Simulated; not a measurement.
# Te2Pt monolayer (2H) under uniaxial strain along a, the zigzag direction, with the width clamped, part 2 of 3

Wanted: the shifts of the zone-centre modes of Te2Pt monolayer (2H) with strain.

DFT PBE, scalar-relativistic, plane waves, PAW; PAW set soft_1.

So far: The starting structure; A rough relaxation first; Bringing the structure to rest.

## (4) Tight relaxation

Phonons need small forces and stress, so the relaxation is finished with tight tolerances on 12×12×1 k points.

input.yaml reads:

```yaml
crystal:
  lattice:
    - [3.9031295498, 0.0, 0.0]
    - [-1.9515647749, 3.3802093444, 0.0]
    - [0.0, 0.0, 31.0]
  atoms:
    - { symbol: Pt, position: [0.3333333333, 0.6666666667, 0.3225806452] }
    - { symbol: Te, position: [0.6666666667, 0.3333333333, 0.3724764923] }
    - { symbol: Te, position: [0.6666666667, 0.3333333333, 0.272684798] }
  periodic: [true, true, false]
kpoints:
  mp_grid: { grid: [12, 12, 1] }
hamiltonian:
  xc: pbe
  pseudopotentials: { kind: paw, paw: { folder: soft_1 } }
scf:
  occupations: { method: methfessel_paxton, width: 0.2 }
output:
  forces: true
  stress: true
  eigenvalues: true
  write_density: true
  write_potential: true
  elf: true
  volumetric_format: npy
relax:
  adjacent_minimum: "off"
  f_tol: 0.001
  max_steps: 60
  cell: { stress_2d_tol: 0.002 }
```

Run with:

```sh
dft run input.yaml --threads 4 --pin off --max-ram 16384MiB --backend cpu --events-out ev --progress --plain --runs-dir out
```

Numbers of over 12 decimals in the logs are rounded to 6 here.

The program printed:

```text
[...]
Crystal: 3 atoms, lattice volume = 408.995 Å³
Basis set: ecut = 420 eV, 8071 PW (Γ), exchange–correlation on 54×54×432 points (8 copies of the dense FFT grid, shifted against one another)
Bands: 30, of which v1, the nominal top of the filled ones, is band 25 counted from 1 (24 counted from 0)
Symmetry: 12 space group operations
[...]
° read free of the cell's end (the report's vacuum.weakly_bound_levels)
--- Relaxed structure (4 steps of the walk, 3 accepted, 1 SCFs on fresh bases) ---
[...]
cell:  # Å, volume = 409.0891 Å³
    - [3.903577, 0.0, 0]
    - [-1.951789, 3.380597, 0]
    - [0, 0, 31.0]
  atoms:
    - { symbol: Pt, position: [0.333333, 0.666667, 0.322581] }
    - { symbol: Te, position: [0.666667, 0.333333, 0.372454] }
    - { symbol: Te, position: [0.666667, 0.333333, 0.272707] }
[key lines of the parts left out:]
SCF converged after 10 iterations
Free energy (F): -26485.006065 eV
Fermi energy:    -4.065898 eV
P = ½ c Tr σ = 0.0017 N/m
```

It took 41 s on 4 threads of Arm Neoverse V1, shared host; peak memory 0.78 GiB; 2.7 min of CPU time.

Little changed from the start: no atom moved by 0.005 Å and no cell edge by 0.1 %.

Numbers from this step:

```yaml
area_per_atom: 4.399 Å²
```

ELF in the ac plane at fractional y = 0.333, with atoms of Te within 0.2 Å of it. It is the smooth field of the valence electrons, not physical close to the nuclei.

Ten even steps from '0' (0.00) to '9' (0.71), each cell a mean:
```
00000000000000
00000000000000
00000000000000
00000000000000
00000000000000
00000000000000
00000000000000
00000000000000
00000000000000
00000000000000
00000000000000
00000000000000
00000000000000
20001357888764
63125887545688
54345664333456
44444455444455
74236874212367
31002689999997
00000012222210
00000000000000
00000000000000
00000000000000
00000000000000
```
Columns run along a (3.9 Å), rows up along c (31.0 Å). Atoms in or near the plane, at fractional coordinates: Te at (0.67, 0.37), Te at (0.67, 0.27).

Valence density in the ac plane at fractional y = 0.333, with atoms of Te within 0.2 Å of it. It is the smooth field of the valence electrons, not physical close to the nuclei.

Ten steps, logarithmic in the rise over the least value, from '_' (0 e/Å³) to '@' (10 e/Å³), each cell a mean:
```
____________________________
____________________________
____________________________
____________________________
____________________________
____________________________
____________________________
____________________________
____________________________
____________________________
____________________________
____________________________
____________________________
__________________....______
....__....::--**##%%%%**==::
::::::::::----++##%%%%**==--
::------::::----==++====--::
::......::--==##@@@@@@##++--
____________..::::::::::....
____________________________
____________________________
____________________________
____________________________
____________________________
```
Columns run along a (3.9 Å), rows up along c (31.0 Å). Atoms in or near the plane, at fractional coordinates: Te at (0.67, 0.37), Te at (0.67, 0.27).

Electrostatic potential energy in the ac plane at fractional y = 0.333, with atoms of Te within 0.2 Å of it. With pseudopotentials it is smooth inside the atoms' cores, unlike the true potential.

Ten even steps from '_' (-27 eV) to '@' (0 eV), each cell a mean:
```
@@@@@@@@@@@@@@@@@@@@@@@@@@@@
@@@@@@@@@@@@@@@@@@@@@@@@@@@@
@@@@@@@@@@@@@@@@@@@@@@@@@@@@
@@@@@@@@@@@@@@@@@@@@@@@@@@@@
@@@@@@@@@@@@@@@@@@@@@@@@@@@@
@@@@@@@@@@@@@@@@@@@@@@@@@@@@
@@@@@@@@@@@@@@@@@@@@@@@@@@@@
@@@@@@@@@@@@@@@@@@@@@@@@@@@@
@@@@@@@@@@@@@@@@@@@@@@@@@@@@
@@@@@@@@@@@@@@@@@@@@@@@@@@@@
@@@@@@@@@@@@@@@@@@@@@@@@@@@@
@@@@@@@@@@@@@@@@@@@@@@@@@@@@
@@@@@@@@@@@@@@@@@@@@@@@@@@@@
@@@@@@@@@@@@@@@@@@@@@@@@@@@@
%%@@@@@@%%##==::--====::--**
%%%%%%%%%%##==::--==--::--**
%%######%%%%##++==--====**##
%%@@@@@@%%**..__--**++____==
@@@@@@@@@@@@%%%%########%%@@
@@@@@@@@@@@@@@@@@@@@@@@@@@@@
@@@@@@@@@@@@@@@@@@@@@@@@@@@@
@@@@@@@@@@@@@@@@@@@@@@@@@@@@
@@@@@@@@@@@@@@@@@@@@@@@@@@@@
@@@@@@@@@@@@@@@@@@@@@@@@@@@@
```
Columns run along a (3.9 Å; values clipped at the 3rd and 97th percentile), rows up along c (31.0 Å). Atoms in or near the plane, at fractional coordinates: Te at (0.67, 0.37), Te at (0.67, 0.27).

The largest force component left is 0.19 meV/Å, within the tolerances set.

## (5) Modes at rest

Phonons follow from the second derivative of the energy, found here by linear response.

The modes at rest are the reference of the series.

input.yaml, the sections that differ from step 4:

```yaml
crystal:
  lattice:
    - [3.9035773718, 0.0, 0.0]
    - [-1.9517886859, 3.3805971697, 0.0]
    - [0.0, 0.0, 31.0]
  atoms:
    - { symbol: Pt, position: [0.3333333333, 0.6666666667, 0.3225806452] }
    - { symbol: Te, position: [0.6666666667, 0.3333333333, 0.3724538085] }
    - { symbol: Te, position: [0.6666666667, 0.3333333333, 0.2727074818] }
  periodic: [true, true, false]
output:
  eigenvalues: true
phonons:
  method: dfpt
# kpoints, hamiltonian, scf: as in step 4
# relax: removed
```

The program printed:

```text
Warning: crystal.symmetry: narrowed to the stabiliser of the run's FFT grids — unitary ops 12 → 6. A phonons.method: dfpt run fills in the rows of the dynamical matrix that it does not solve by its symmetry operations, which is exact only for operations that map its FFT grids onto themselves: filled in by any other, the frequencies could depend on the order in which like atoms are typed, or, by more than the grids' own error, on where the crystal sits among the grids' points. Excluded: 6 operations. The run can therefore solve more perturbations, solve them on more k-points, or both, and cost more. [rest of the remark cut]
[...]
Crystal: 3 atoms, lattice volume = 409.089 Å³
Basis set: ecut = 420 eV, 8071 PW (Γ), exchange–correlation on 54×54×432 points (8 copies of the dense FFT grid, shifted against one another)
Bands: 30, of which v1, the nominal top of the filled ones, is band 25 counted from 1 (24 counted from 0)
Symmetry: 12 space group operations
k-points: 43 of 144 (irreducible under 2 space group operations, time reversal used)
[...]
SCF iter  12: F=-26485.006065 eV  HF=-26485.006065 eV  |F-HF|=2.07e-10  |Δ(HF+E_count)|=  8.62e-10  S|Δr|=    0.00e0  Δρ=1.56e-8  dr2=2.28e-12  ethr=1.00e-12  ⟨swp⟩=15.7  Hψ=9642  notcnv=0
SCF 1 converged in 12 iterations: F = -26485.006065 eV  dr2 = 2.28e-12
[...]
DFPT response loops at Γ: preconditioner auto → none (partly filled bands, converged f_vac=0.767); β = 0.50; Broyden in place of MSR1
SCF converged after 12 iterations
[...]
Free energy (F): -26485.006065 eV
[...]
Internal energy: -26485.001978 eV  (E = F + TS)
E sigma→0 (E₀):  -26485.005043 eV
Entropy (-TS):   -0.004087 eV (-1.362 meV/atom)
Fermi energy:    -4.065898 eV
[...]
--- Band table (eV; the first three rows and the last of 43) ---
  k-point 0: bands = [... 21 lower, -6.7709, -5.3301, -3.2402, -3.2402, -3.2047, -3.2047, -1.5842 (-1.5842°), -0.4838, ... 1 higher]
  k-point 1: bands = [... 21 lower, -6.8279, -5.2469, -3.7325, -3.5521, -3.4339, -3.1711, -1.1364 (-1.1365°), -0.3728, ... 1 higher]
  k-point 2: bands = [... 21 lower, -7.0068, -5.1804, -4.5220, -4.0945, -3.9125, -3.0864, -0.6031 (-0.6033°), -0.1285, ... 1 higher]
  k-point 42: bands = [... 21 lower, -7.5243, -6.8088, -6.6498, -5.4098, -3.9540, -2.8480, -0.8926, 0.6385, ... 1 higher]
  ° read free of the cell's end (the report's vacuum.weakly_bound_levels)
--- Phonons (Γ-DFPT): 6 representative perturbations + reference, on 43 of 144 k-points (Σ response iterations 31) ---
  ASR residual: 1.573e-4 → 0.000e0 eV/Å²; symmetrization residual: 7.255e-5 eV/Å²
  The last average, over the group as it would stand without the narrowing to the FFT grids, took up to 2.359e-6 eV/Å² of the zone centre's force constants
  ASR residual per site (eV/Å²): 1.57e-4 9.41e-5 8.90e-5
  Γ frequencies (cm⁻¹): 0.00 0.00 0.00 88.60 88.60 114.29 114.29 114.53 155.70
  non-analytic LO–TO correction: not included (Born effective charges unavailable; polar crystals: no LO–TO splitting at Γ)
```

Wall time 2.7 min (4 threads); peak memory 1.9 GiB; 10 min of CPU time.

In the SCF lines HF is the Harris–Foulkes energy and dr2 the Hartree energy of the density residual, in eV; the loop may stop once dr2 is under the threshold and the program's other checks hold. Hψ counts applications of the Hamiltonian.

This step gave:

```yaml
sum_rule_residual_before_enforcement: 1.57e-4 eV/Å²
point_group: -6m2
highest_optical_mode_at_the_zone_centre_no_lo_to_term: 155.7 cm⁻¹
lowest_optical_zone_centre_mode: 88.6 cm⁻¹
```

Patterns of degenerate modes are one choice out of their space. Modes at Γ, with each element's share of the kinetic energy:

| mode | frequency (cm⁻¹) | symmetry | Pt % | Te % |
| --- | --- | --- | --- | --- |
| 1 | 0.0 | acoustic | 43 | 57 |
| 2 | 0.0 | acoustic | 43 | 57 |
| 3 | 0.0 | acoustic | 43 | 57 |
| 4 | 88.6 | E'' | 0 | 100 |
| 5 | 88.6 | E'' | 0 | 100 |
| 6 | 114.3 | E' | 57 | 43 |
| 7 | 114.3 | E' | 57 | 43 |
| 8 | 114.5 | A2'' | 57 | 43 |
| 9 | 155.7 | A1' | 0 | 100 |

Displacements in mode 5 (88.6 cm⁻¹), the largest set to 1:
```
Pt1  0.00  0.00  0.00
Te2 -1.00  0.36  0.00
Te3  1.00 -0.36  0.00
```

Displacements in mode 9 (155.7 cm⁻¹), the largest set to 1:
```
Pt1  0.00  0.00  0.00
Te2  0.00  0.00  1.00
Te3  0.00  0.00 -1.00
```

Before it was imposed, the acoustic sum rule was missed by 1.6e-4 eV/Å². Small misses are needed for a sound result but don't prove that mesh and cutoff are converged. The lowest optical mode is real, 88.6 cm⁻¹.

## (6) A member of the series: uniaxial strain of +5 % along a, the zigzag direction, with the width clamped

The cell takes a uniaxial strain of +5 % along a, the zigzag direction, with the width clamped. The cell is held, and the atoms relax in it.

input.yaml, the sections that differ from step 5:

```yaml
crystal:
  lattice:
    - [4.0987562404, 0.0, 0.0]
    - [-2.0493781202, 3.3805971697, 0.0]
    - [0.0, 0.0, 31.0]
  atoms:
    - { symbol: Pt, position: [0.3280357283, 0.6560714565, 0.3225806452] }
    - { symbol: Te, position: [0.6693154692, 0.3386309384, 0.3711096519] }
    - { symbol: Te, position: [0.6693154692, 0.3386309384, 0.2740516385] }
  periodic: [true, true, false]
output:
  forces: true
  stress: true
  eigenvalues: true
relax:
  adjacent_minimum: "off"
  f_tol: 0.001
  max_steps: 60
# kpoints, hamiltonian, scf: as in step 5
# phonons: removed
```

The program printed:

```text
[...]
--- Relaxed structure (5 steps of the walk, 4 accepted, 0 SCFs on fresh bases) ---
  F+E_penalty+E_count = -26484.96921408 eV   max|allowed force component| = 2.056e-5 eV/Å
  cell:  # Å, volume = 429.5436 Å³
    - [4.0987562404, 0.0, 0.0]
    - [-2.0493781202, 3.3805971697, 0.0]
    - [0.0, 0.0, 31.0]
  atoms:
    - { symbol: Pt, position: [0.326787, 0.653573, 0.3225806452] }
    - { symbol: Te, position: [0.669940, 0.339880, 0.370764] }
    - { symbol: Te, position: [0.669940, 0.339880, 0.274397] }
[key lines of the parts left out:]
SCF converged after 4 iterations
Free energy (F): -26484.969214 eV
Fermi energy:    -3.938419 eV
P = ½ c Tr σ = -1.0674 N/m
```

Elapsed: 67 s, on 4 threads; peak memory 0.98 GiB; 4.4 min of CPU time.

Relaxation path:

```
step  energy less that of the first step (eV)  largest force component (eV/Å)
   1                                   0.0000                          0.1115
   2                                   0.0017                          0.1917
   3                                  -0.0015                          0.0228
   4                                  -0.0015                          0.0016
   5                                  -0.0015                          0.0000
```

Relaxation step 2 was tried and not accepted.

Forces are held to the 4 operations that the run works with; a distortion that breaks them can't arise in this run.

The atoms that moved most (Å):

| atom | dx | dy | dz | length |
| --- | --- | --- | --- | --- |
| Te3 | 0.000 | 0.004 | 0.011 | 0.012 |
| Te2 | 0.000 | 0.004 | -0.011 | 0.012 |
| Pt1 | 0.000 | -0.008 | 0.000 | 0.008 |

Final coordinates:

```xyz
3
Lattice="4.0988 0.0000 0.0000 -2.0494 3.3806 0.0000 0.0000 0.0000 31.0000" Properties=species:S:1:pos:R:3
Pt    0.0000    2.2095   10.0000
Te    2.0494    1.1490   11.4937
Te    2.0494    1.1490    8.5063
```

Numbers from this step:

| Item | Value |
| --- | --- |
| area per atom | 4.619 Å² |

The largest force component left is 0.023 meV/Å.

## (7) Zone-centre modes of the member: uniaxial strain of +5 % along a, the zigzag direction, with the width clamped

The zone-centre modes follow for uniaxial strain of +5 % along a, the zigzag direction, with the width clamped.

input.yaml, the sections that differ from step 6:

```yaml
crystal:
  lattice:
    - [4.0987562404, 0.0, 0.0]
    - [-2.0493781202, 3.3805971697, 0.0]
    - [0.0, 0.0, 31.0]
  atoms:
    - { symbol: Pt, position: [0.3267865217, 0.6535730434, 0.3225806452] }
    - { symbol: Te, position: [0.6699400725, 0.339880145, 0.3707638123] }
    - { symbol: Te, position: [0.6699400725, 0.339880145, 0.2743974781] }
  periodic: [true, true, false]
output:
  eigenvalues: true
phonons:
  method: dfpt
# kpoints, hamiltonian, scf: as in step 6
# relax: removed
```

The program printed:

```text
[...]
Crystal: 3 atoms, lattice volume = 429.544 Å³
Basis set: ecut = 420 eV, 8431 PW (Γ), exchange–correlation on 60×60×432 points (8 copies of the dense FFT grid, shifted against one another)
Bands: 30, of which v1, the nominal top of the filled ones, is band 25 counted from 1 (24 counted from 0)
Symmetry: 4 space group operations
k-points: 43 of 144 (irreducible under 2 space group operations, time reversal used)
[...]
SCF iter  13: F=-26484.969214 eV  HF=-26484.969214 eV  |F-HF|=2.69e-10  |Δ(HF+E_count)|=  5.97e-10  S|Δr|=    0.00e0  Δρ=1.40e-8  dr2=1.20e-12  ethr=1.00e-12  ⟨swp⟩=14.9  Hψ=9277  notcnv=0
SCF 1 converged in 13 iterations: F = -26484.969214 eV  dr2 = 1.20e-12
[...]
SCF converged after 13 iterations
[...]
Free energy (F): -26484.969214 eV
[...]
Internal energy: -26484.962277 eV  (E = F + TS)
E sigma→0 (E₀):  -26484.967480 eV
Entropy (-TS):   -0.006937 eV (-2.312 meV/atom)
Fermi energy:    -3.938419 eV
[...]
--- Band table (eV; the first three rows and the last of 43) ---
  k-point 0: bands = [... 21 lower, -6.5289, -4.8898, -3.5719, -3.2749, -3.2366, -3.1839, -1.9525 (-1.9525°), -0.5436, ... 1 higher]
  k-point 1: bands = [... 21 lower, -6.5829, -4.8171, -3.7555, -3.6547, -3.5947, -3.2045, -1.4710 (-1.4710°), -0.4618, ... 1 higher]
  k-point 2: bands = [... 21 lower, -6.7496, -4.8209, -4.3755, -4.2100, -4.0302, -3.1240, -0.9213 (-0.9213°), -0.2489, ... 1 higher]
  k-point 42: bands = [... 21 lower, -7.4152, -6.8757, -6.4352, -5.3749, -3.8348, -2.7408, -0.6562, 0.7607, ... 1 higher]
  ° read free of the cell's end (the report's vacuum.weakly_bound_levels)
[...]
ASR residual: 9.516e-5 → 0.000e0 eV/Å²; symmetrization residual: 5.209e-5 eV/Å²
[...]
ASR residual per site (eV/Å²): 9.52e-5 2.78e-5 3.56e-5
  Γ frequencies (cm⁻¹): 0.00 0.00 0.00 83.42 84.30 106.75 107.06 109.43 152.52
[...]
```

Run time: 3.6 min. Hardware: 4 threads; peak memory 2.1 GiB; 14 min of CPU time.

Numbers from this step:

- sum-rule residual before enforcement: 9.52e-5 eV/Å²
- point group: mm2
- highest optical mode at the zone centre (no LO-TO term): 152.5 cm⁻¹
- lowest optical zone-centre mode: 83.42 cm⁻¹

Patterns of degenerate modes are one choice out of their space. The modes at Γ (shares of kinetic energy by element, %):

```csv
mode,frequency (cm⁻¹),symmetry,Pt %,Te %
1,0.0,acoustic,43,57
2,0.0,acoustic,43,57
3,0.0,acoustic,43,57
4,83.4,B1,3,97
5,84.3,A2,0,100
6,106.8,B2,57,43
7,107.1,A1,57,43
8,109.4,B1,54,46
9,152.5,A1,0,100
```

Displacements in mode 4 (83.4 cm⁻¹), the largest set to 1:
```
Pt1  0.00  0.00  0.19
Te2  0.00 -1.00 -0.14
Te3  0.00  1.00 -0.14
```

Displacements in mode 7 (107.1 cm⁻¹), the largest set to 1:
```
Pt1  0.00  1.00  0.00
Te2  0.00 -0.76  0.06
Te3  0.00 -0.76 -0.06
```

The lowest optical mode is real, 83.4 cm⁻¹, and the highest lies at 152.5 cm⁻¹.

For the highest optical mode at the zone centre (no LO-TO term), step 5 gave 156 cm⁻¹; this run, with strain 5 %, gives 153 cm⁻¹ (-2 %).

## (8) A member of the series: uniaxial strain of -3 % along a, the zigzag direction, with the width clamped

The cell takes a uniaxial strain of -3 % along a, the zigzag direction, with the width clamped. The cell is held, and the atoms relax in it.

input.yaml, the sections that differ from step 7:

```yaml
crystal:
  lattice:
    - [3.7864700507, 0.0, 0.0]
    - [-1.8932350253, 3.3805971697, 0.0]
    - [0.0, 0.0, 31.0]
  atoms:
    - { symbol: Pt, position: [0.3358932654, 0.6717865307, 0.3225806452] }
    - { symbol: Te, position: [0.6653867006, 0.3307734013, 0.3730700582] }
    - { symbol: Te, position: [0.6653867006, 0.3307734013, 0.2720912322] }
  periodic: [true, true, false]
output:
  forces: true
  stress: true
  eigenvalues: true
relax:
  adjacent_minimum: "off"
  f_tol: 0.001
  max_steps: 60
# kpoints, hamiltonian, scf: as in step 7
# phonons: removed
```

The program printed:

```text
[...]
Crystal: 3 atoms, lattice volume = 396.816 Å³
Basis set: ecut = 420 eV, 7783 PW (Γ), exchange–correlation on 54×54×432 points (8 copies of the dense FFT grid, shifted against one another)
Bands: 30, of which v1, the nominal top of the filled ones, is band 25 counted from 1 (24 counted from 0)
Symmetry: 4 space group operations
[...]
F+E_penalty+E_count = -26484.98867665 eV   max|allowed force component| = 8.136e-5 eV/Å
  cell:  # Å, volume = 396.8164 Å³
    - [3.7864700507, -2.8001578188636946e-11, 0.0]
    - [-1.893235025325, 3.380597, 0.0]
    - [0.0, 0.0, 31.0]
  atoms:
    - { symbol: Pt, position: [0.337293, 0.674586, 0.322581] }
    - { symbol: Te, position: [0.664687, 0.329373, 0.373418] }
    - { symbol: Te, position: [0.664687, 0.329373, 0.271744] }
[key lines of the parts left out:]
SCF converged after 4 iterations
Free energy (F): -26484.988677 eV
Fermi energy:    -4.114117 eV
P = ½ c Tr σ = 0.9109 N/m
```

It took 65 s on 4 threads; peak memory 0.92 GiB; 4.2 min of CPU time.

Step by step:

| step | energy less that of the first step (eV) | largest force component (eV/Å) |
| --- | --- | --- |
| 1 | 0.0000 | 0.1175 |
| 2 | 0.0032 | 0.2222 |
| 3 | -0.0017 | 0.0312 |
| 4 | -0.0018 | 0.0024 |
| 5 | -0.0018 | 0.0001 |

Relaxation step 2 was tried and not accepted.

Forces are held to the 4 operations that the run works with; a distortion that breaks them can't arise in this run.

The atoms that moved most (Å):

| atom | dx | dy | dz | length |
| --- | --- | --- | --- | --- |
| Te2 | 0.000 | -0.005 | 0.011 | 0.012 |
| Te3 | 0.000 | -0.005 | -0.011 | 0.012 |
| Pt1 | 0.000 | 0.009 | 0.000 | 0.009 |

The relaxed structure:

```xyz
3
Lattice="3.7865 0.0000 0.0000 -1.8932 3.3806 0.0000 0.0000 0.0000 31.0000" Properties=species:S:1:pos:R:3
Pt    0.0000    2.2805   10.0000
Te    1.8932    1.1135   11.5759
Te    1.8932    1.1135    8.4241
```

This step gave:

```yaml
area_per_atom: 4.267 Å²
```

The largest force component left is 0.081 meV/Å.

(Continued in part 3 of 3.)

[Logs are printed without paths, hosts, clocks, repeated set-up lines and the standing remarks that a program may print on its own settings, such as how far it seeks lower states.]

[Hosts, paths, dates, database ids (printed as entryN), source tags and the programs' standing remarks are cut or masked in the printed files.]
